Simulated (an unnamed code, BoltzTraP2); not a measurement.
# Band extrema and thermoelectric coefficients of NaCuI2 (invented, CuAu-ordered zincblende type)

How do electrons and holes move in NaCuI2 (invented, CuAu-ordered zincblende type)? Find the band edges, their curvature and the transport coefficients against doping.

Program: the unnamed code. Level of theory: DFT PBEsol, scalar-relativistic, plane waves, PAW. Results are calculated unless marked as measured.

Most raw output is cut from this account.

### Step 1. The starting structure

Symmetry: P-4m2, No. 115, tetragonal system. The conventional cell has a = 4.709 Å, b = 4.709 Å, c = 6.659 Å, α = 90.00°, β = 90.00°, γ = 90.00°. Na has 4 I at 2.88 Å nearest. Cu has 4 I at 2.88 Å nearest. I has 2 Na at 2.88 Å and 2 Cu at 2.88 Å nearest. Farther neighbours and most contacts between anions are not listed.

### Step 2. A first look on a coarse mesh

A cheap first run: it tells metal from semiconductor and sets the mesh and the occupations of what follows.

File input.yaml:

```yaml
crystal:
  lattice:
    - [4.70857, 0.0, 0.0]
    - [0.0, 4.70857, 0.0]
    - [0.0, 0.0, 6.65893]
  atoms:
    - { symbol: Na, position: [0.0, 0.0, 0.0] }
    - { symbol: Cu, position: [0.5, 0.5, 0.5] }
    - { symbol: I, position: [0.0, 0.5, 0.25] }
    - { symbol: I, position: [0.5, 0.0, 0.75] }
kpoints:
  mp_grid: { grid: [4, 4, 4] }
hamiltonian:
  xc: pbesol
scf:
  occupations: { method: gaussian, width: 0.1 }
output:
  forces: true
  stress: true
  eigenvalues: true
```

Launch:

```console
> dft run input.yaml --threads 2 --pin off --max-ram 5120MiB --backend cpu --events-out ev --progress --plain --runs-dir out
```

Run time: 3.8 s. Hardware: 2 threads of Arm Neoverse V2, shared host; peak memory 0.39 GiB; 7.4 s of CPU time.

A gap read on the k-mesh alone can miss the band edges.

This step gave:

```
free energy                         : -22930.9982 eV
pressure                            : -1.862 GPa
energy per atom                     : -5732.7495 eV
volume per atom                     : 36.91 Å³
VBM k                               : 0, 0, 0
CBM k                               : 0, 0, 0
gap on the ground-state mesh        : 1.436 eV
direct gap on the ground-state mesh : 1.436 eV
```

Force by atom:

```csv
atom,x (eV/Å),y (eV/Å),z (eV/Å),size
Na1,0.00,0.00,0.00,0.00
Cu2,0.00,0.00,0.00,0.00
I3,0.00,0.00,1.30,1.30
I4,0.00,0.00,-1.30,1.30
```

The cell starts stretched (-1.9 GPa), and the mesh shows a gap of 1.44 eV.

### Step 3. Rough relaxation

The start is far from rest, so a rough relaxation on the coarse mesh comes first.

Changes to input.yaml since step 2:

```diff
@@ -20 +20,6 @@
   eigenvalues: true
+relax:
+  adjacent_minimum: "off"
+  f_tol: 0.05
+  max_steps: 80
+  cell: { stress_tol: 0.5 }
```

Elapsed: 33 s, on 2 threads; peak memory 0.42 GiB.

Step by step:

```csv
step,energy less that of the first step (eV),largest force component (eV/Å),pressure (GPa),volume (Å³)
1,0.0000,1.3017,-1.86,147.63
2,-0.4443,0.6883,-1.68,143.22
3,-0.5970,0.3017,0.52,133.89
4,-0.6154,0.0244,-0.23,135.90
5,-0.6221,0.0112,-0.12,135.28
6,-0.6322,0.0097,0.11,133.50
7*,-0.6298,0.0096,0.11,133.50
```

Relaxation steps marked * repeat the geometry before them on a plane-wave basis chosen anew for their cell, so energy and pressure can jump there.

The run keeps the 8 symmetry operations that it works with, so distortions that break them were not tested.

```csv
"conventional cell, symmetrised",before,after,change
a (Å),4.709,4.383,-6.9 %
b (Å),4.709,4.383,-6.9 %
c (Å),6.659,6.951,+4.4 %
volume (Å³/atom),36.91,33.38,-9.6 %
```

The atoms that moved most (Å, as changes of fractional coordinates times the final cell):

```csv
atom,dx,dy,dz,length
I3,0.000,0.000,0.338,0.338
I4,0.000,0.000,-0.338,0.338
```

Final coordinates:

```xyz
4
Lattice="4.3825 0.0000 0.0000 0.0000 4.3825 0.0000 0.0000 0.0000 6.9509" Properties=species:S:1:pos:R:3 pbc="T T T"
Na    0.0000    0.0000    0.0000
Cu    2.1913    2.1913    3.4754
I     0.0000    2.1913    2.0753
I     2.1913    0.0000    4.8756
```

This step gave:

```
free energy                         : -22931.6280 eV
pressure                            : 0.1085 GPa
energy per atom                     : -5732.9070 eV
volume per atom                     : 33.38 Å³
gap on the ground-state mesh        : 1.656 eV
direct gap on the ground-state mesh : 1.656 eV
```

The relaxation ends with a largest force component of 0.0096 eV/Å and a pressure of 0.11 GPa.

### Step 4. Relaxing the structure

Gaps and masses hang on the geometry, which is therefore relaxed at this level first.

File input.yaml:

```yaml
crystal:
  lattice:
    - [4.3825194281, 0.0, 0.0]
    - [0.0, 4.3825194281, 0.0]
    - [0.0, 0.0, 6.9508714599]
  atoms:
    - { symbol: Na, position: [0.0, 0.0, 0.0] }
    - { symbol: Cu, position: [0.5, 0.5, 0.5] }
    - { symbol: I, position: [0.0, 0.5, 0.2985681229] }
    - { symbol: I, position: [0.5, 0.0, 0.7014318771] }
kpoints:
  mp_grid: { grid: [6, 6, 4] }
hamiltonian:
  xc: pbesol
scf:
  occupations: { method: gaussian, width: 0.02 }
output:
  forces: true
  stress: true
  eigenvalues: true
relax:
  adjacent_minimum: "off"
  f_tol: 0.005
  max_steps: 80
  cell: { stress_tol: 0.05 }
```

Elapsed: 20 s, on 2 threads; peak memory 0.45 GiB; 40 s of CPU time.

Little changed from the start: no atom moved by 0.005 Å and no cell edge by 0.1 %.

This step gave:

```
free energy                         : -22931.6439 eV
pressure                            : 0.02591 GPa
energy per atom                     : -5732.9110 eV
volume per atom                     : 33.44 Å³
gap on the ground-state mesh        : 1.654 eV
direct gap on the ground-state mesh : 1.654 eV
```

### Step 5. Tight relaxation

The runs that follow take small differences, which need a base closer to rest than an ordinary relaxation gives.

File input.yaml:

```yaml
crystal:
  lattice:
    - [4.3851353367, 0.0, 0.0]
    - [0.0, 4.3851353367, 0.0]
    - [0.0, 0.0, 6.9553929024]
  atoms:
    - { symbol: Na, position: [0.0, 0.0, 0.0] }
    - { symbol: Cu, position: [0.5, 0.5, 0.5] }
    - { symbol: I, position: [0.0, 0.5, 0.2990636726] }
    - { symbol: I, position: [0.5, 0.0, 0.7009363274] }
kpoints:
  mp_grid: { grid: [6, 6, 4] }
hamiltonian:
  xc: pbesol
scf:
  occupations: { method: fixed }
output:
  forces: true
  stress: true
  eigenvalues: true
  write_density: true
  write_potential: true
  elf: true
  volumetric_format: npy
relax:
  adjacent_minimum: "off"
  f_tol: 0.001
  max_steps: 60
  cell: { stress_tol: 0.01 }
```

Run time: 35 s. Hardware: 2 threads; peak memory 0.45 GiB; 68 s of CPU time.

Little changed from the start: no atom moved by 0.005 Å and no cell edge by 0.1 %.

Numbers from this step:

* pressure: -0.001759 GPa
* volume per atom: 33.47 Å³
* gap on the ground-state mesh: 1.651 eV
* direct gap on the ground-state mesh: 1.651 eV

ELF in the ac plane at fractional y = 0.000, with atoms of Na and I within 0.2 Å of it. It is the smooth field of the valence electrons, not physical close to the nuclei.

Ten even steps from '0' (0.00) to '9' (0.81), each cell a mean:
```
56501577730166
75104899972036
21049999997201
00489887899720
02899755689961
03898523368972
03898525368962
02798632478951
01588766788840
00368877887510
00025777764100
00001345431000
00000011100000
00000000000000
00000000000000
00000000000000
00000000000000
00000000000000
00000000000000
54100000000025
67500000000166
26610133200275
```
Columns run along a (4.4 Å), rows up along c (7.0 Å). Atoms in or near the plane, at fractional coordinates: Na at (0.00, 0.00), I at (0.50, 0.70).

Valence density in the ac plane at fractional y = 0.000, with atoms of Na and I within 0.2 Å of it. It is the smooth field of the valence electrons, not physical close to the nuclei.

Ten steps, logarithmic in the rise over the least value, from '_' (0 e/Å³) to '@' (18 e/Å³), each cell a mean:
```
@@##--..______________..++%%
**==..____..........__..--++
....__....::::::::....__....
______..::----==----::..____
____..::--==**##**--::..____
____..::--**@@@@%%++--::..__
____..::--##@@@@%%++--::____
____..::--++%%%%##==--..____
______..::--++++==--::..____
______....::----::::..______
__________..........________
____________________________
____________________________
____________________________
____________________________
____________________________
____________________________
____________________________
..__________________________
==--..__________________..--
%%##--________________..==##
@@%%==..______________..**@@
```
Columns run along a (4.4 Å), rows up along c (7.0 Å). Atoms in or near the plane, at fractional coordinates: Na at (0.00, 0.00), I at (0.50, 0.70).

Electrostatic potential energy in the ac plane at fractional y = 0.000, with atoms of Na and I within 0.2 Å of it. With pseudopotentials it is smooth inside the atoms' cores, unlike the true potential.

Ten even steps from '0' (-25 eV) to '9' (10 eV), each cell a mean:
```
00478999998720
13788999998852
77888877788887
88887533368888
99985345336899
99973599834899
99973599934899
99974378635899
99986333347999
99998654578999
99999888899999
99999999999999
99999999999999
99999999999999
99999999999999
99999999999999
99999999999999
89999999999999
78899999999888
45789999998875
00588999998730
00378999998710
```
Columns run along a (4.4 Å; values clipped at the 3rd and 97th percentile), rows up along c (7.0 Å). Atoms in or near the plane, at fractional coordinates: Na at (0.00, 0.00), I at (0.50, 0.70).

### Step 6. Band mesh and path

Transport needs the bands over the whole zone. They are solved at fixed density on 14×14×8 points, with empty bands.

File input.yaml:

```yaml
crystal:
  lattice:
    - [4.3857668084, 0.0, 0.0]
    - [0.0, 4.3857668084, 0.0]
    - [0.0, 0.0, 6.9611885843]
  atoms:
    - { symbol: Na, position: [0.0, 0.0, 0.0] }
    - { symbol: Cu, position: [0.5, 0.5, 0.5] }
    - { symbol: I, position: [0.0, 0.5, 0.2991321932] }
    - { symbol: I, position: [0.5, 0.0, 0.7008678068] }
kpoints:
  mp_grid: { grid: [6, 6, 4] }
  band_path:
    path:
      - [[0.0, 0.0, 0.0], [0.0, 0.5, 0.0], [0.5, 0.5, 0.0], [0.0, 0.0, 0.0], [0.0, 0.0, 0.5], [0.0, 0.5, 0.5], [0.5, 0.5, 0.5], [0.0, 0.0, 0.5]]
      - [[0.0, 0.5, 0.0], [0.0, 0.5, 0.5]]
      - [[0.5, 0.5, 0.0], [0.5, 0.5, 0.5]]
    npoints: 8
hamiltonian:
  xc: pbesol
scf:
  occupations: { method: gaussian, width: 0.01 }
  n_extra_bands: 10
output:
  eigenvalues: true
  boltztrap: { nscf_kmesh: [14, 14, 8] }
checkpoint:
  read: start.run
  write: ck
  compress: false
  write_wavefunctions: false
  write_every: 100000
```

Run time: 46 s. Hardware: 2 threads; peak memory 0.69 GiB.

Electronic bands along the path, in eV, zero at the Fermi level of the run; v1 is the highest filled band, c1 the lowest empty one:

```csv
point,v4,v3,v2,v1,c1,c2,c3,c4
Γ,-2.04,-0.89,-0.82,-0.82,0.82,2.33,3.18,5.08
halfway,-1.89,-1.48,-1.14,-0.93,1.88,3.01,4.35,4.67
X,-1.77,-1.52,-1.40,-1.16,2.61,3.82,3.85,4.54
halfway,-1.91,-1.74,-1.71,-1.54,2.67,3.07,3.60,4.57
M,-2.08,-2.08,-1.78,-1.75,2.48,2.48,2.56,3.78
halfway,-1.90,-1.56,-1.48,-1.33,2.63,3.42,4.00,4.90
Γ,-2.04,-0.89,-0.82,-0.82,0.82,2.33,3.18,5.08
halfway,-2.03,-1.14,-0.86,-0.86,1.47,2.50,3.25,4.72
Z,-2.02,-1.31,-0.89,-0.89,2.27,2.63,3.56,3.78
halfway,-1.88,-1.40,-1.17,-0.96,2.11,3.23,4.12,4.47
R,-1.66,-1.53,-1.16,-1.14,1.69,2.90,4.33,5.03
halfway,-1.94,-1.77,-1.62,-1.46,2.93,3.63,3.90,4.29
A,-2.09,-2.09,-1.85,-1.67,3.55,3.55,4.02,4.74
halfway,-1.91,-1.64,-1.32,-1.31,2.96,3.41,4.27,4.86
Z,-2.02,-1.31,-0.89,-0.89,2.27,2.63,3.56,3.78
jump to X,-1.77,-1.52,-1.40,-1.16,2.61,3.82,3.85,4.54
halfway,-1.72,-1.52,-1.29,-1.15,2.10,3.30,4.10,4.76
R,-1.66,-1.53,-1.16,-1.14,1.69,2.90,4.33,5.03
jump to M,-2.08,-2.08,-1.78,-1.75,2.48,2.48,2.56,3.78
halfway,-2.09,-2.09,-1.82,-1.71,2.88,2.88,3.04,4.21
A,-2.09,-2.09,-1.85,-1.67,3.55,3.55,4.02,4.74
```

The path shows a direct gap of 1.65 eV (valence top at Γ, conduction bottom at Γ).

### Step 7. Curvature at the band edges

The curvature is taken from levels at small steps around each extremum, in 13 directions and at two step lengths.

input.yaml, the sections that differ from step 6:

```yaml
kpoints:
  mp_grid: { grid: [6, 6, 4] }
output:
  eigenvalues: true
  eigenstates:
    kpoints:
      - [0.0, 0.0, 0.0]
      - [0.005584132, 0.0, 0.0]
      - [0.0, 0.005584132, 0.0]
      - [0.0, 0.0, 0.008863261]
      - [0.003948577, 0.003948577, 0.0]
      - [0.003948577, -0.003948577, 0.0]
      - [0.003948577, 0.0, 0.006267272]
      - [0.003948577, 0.0, -0.006267272]
      [... 151 more points cut here ...]
# crystal, hamiltonian, scf, checkpoint: as in step 6
```

Run time: 37 s. Hardware: 2 threads; peak memory 0.66 GiB.

Numbers from this step:

| Quantity | Value |
| --- | --- |
| gap | 1.651 eV |
| least direct gap at the extrema | 1.651 eV |

Principal masses from central differences at 0.008 and 0.03 1/Å; none where several bands meet, where no mass tensor could be fitted or where the gap at the point is too small for a parabola. Band extrema:

```csv
band,point,k1,k2,k3,valleys in the zone,degeneracy,E - E_VBM (eV),direct gap there (eV),m1 (m_e),m2 (m_e),m3 (m_e),DOS mass of one valley (m_e),conductivity mass (m_e),non-parabolicity (1/eV)
conduction,Γ,0,0,0,1,1,1.651,1.651,0.225,0.225,0.235,0.228,0.228,-
conduction,R,0,-0.5,-0.5,2,1,2.513,2.832,0.225,0.402,1.17,0.474,0.385,-
valence,Γ,0,0,0,1,2,0,1.651,-,-,-,-,-,-
```

Cartesian directions of the cell. Directional masses, by row:

```csv
band,point,branch from the edge,offset from the edge (eV),m along 100 (m_e),m along 010 (m_e),m along 001 (m_e),m along 110 (m_e),m along 101 (m_e),m along 011 (m_e),m along 111 (m_e)
conduction,Γ,1,0,0.225,0.225,0.235,0.225,0.23,0.23,0.228
conduction,R,1,0,0.225,1.17,0.401,0.377,0.288,0.6,0.385
valence,Γ,1,0,5.21,5.21,4.91,0.978,5.06,5.06,1.34
valence,Γ,2,0,0.325,0.325,4.91,0.445,0.635,0.635,0.661
valence,Γ,3,0.0667,1.26,1.26,0.476,1.3,0.68,0.68,0.805
```

Band alignment, in eV, zero at the valence-band maximum:

```csv
,energy (eV)
conduction Γ,1.65
conduction R,2.51
valence Γ,0.00
valence Γ,0.00
valence Γ,-0.07
```

The refined gap is 1.651 eV, within a few meV of the value on the ground-state mesh. Spin–orbit coupling is left out, and with these heavy atoms it can move the edges and change the masses.

[end of part 1 of 2]

[Launcher and loader lines and one remark on files are left out of these logs.]

[Logs are printed without paths, hosts, clocks, repeated set-up lines and the standing remarks that a program may print on its own settings, such as how far it seeks lower states.]

[Hosts, paths, dates, database ids (printed as entryN), source tags and the programs' standing remarks are cut or masked in the printed files.]
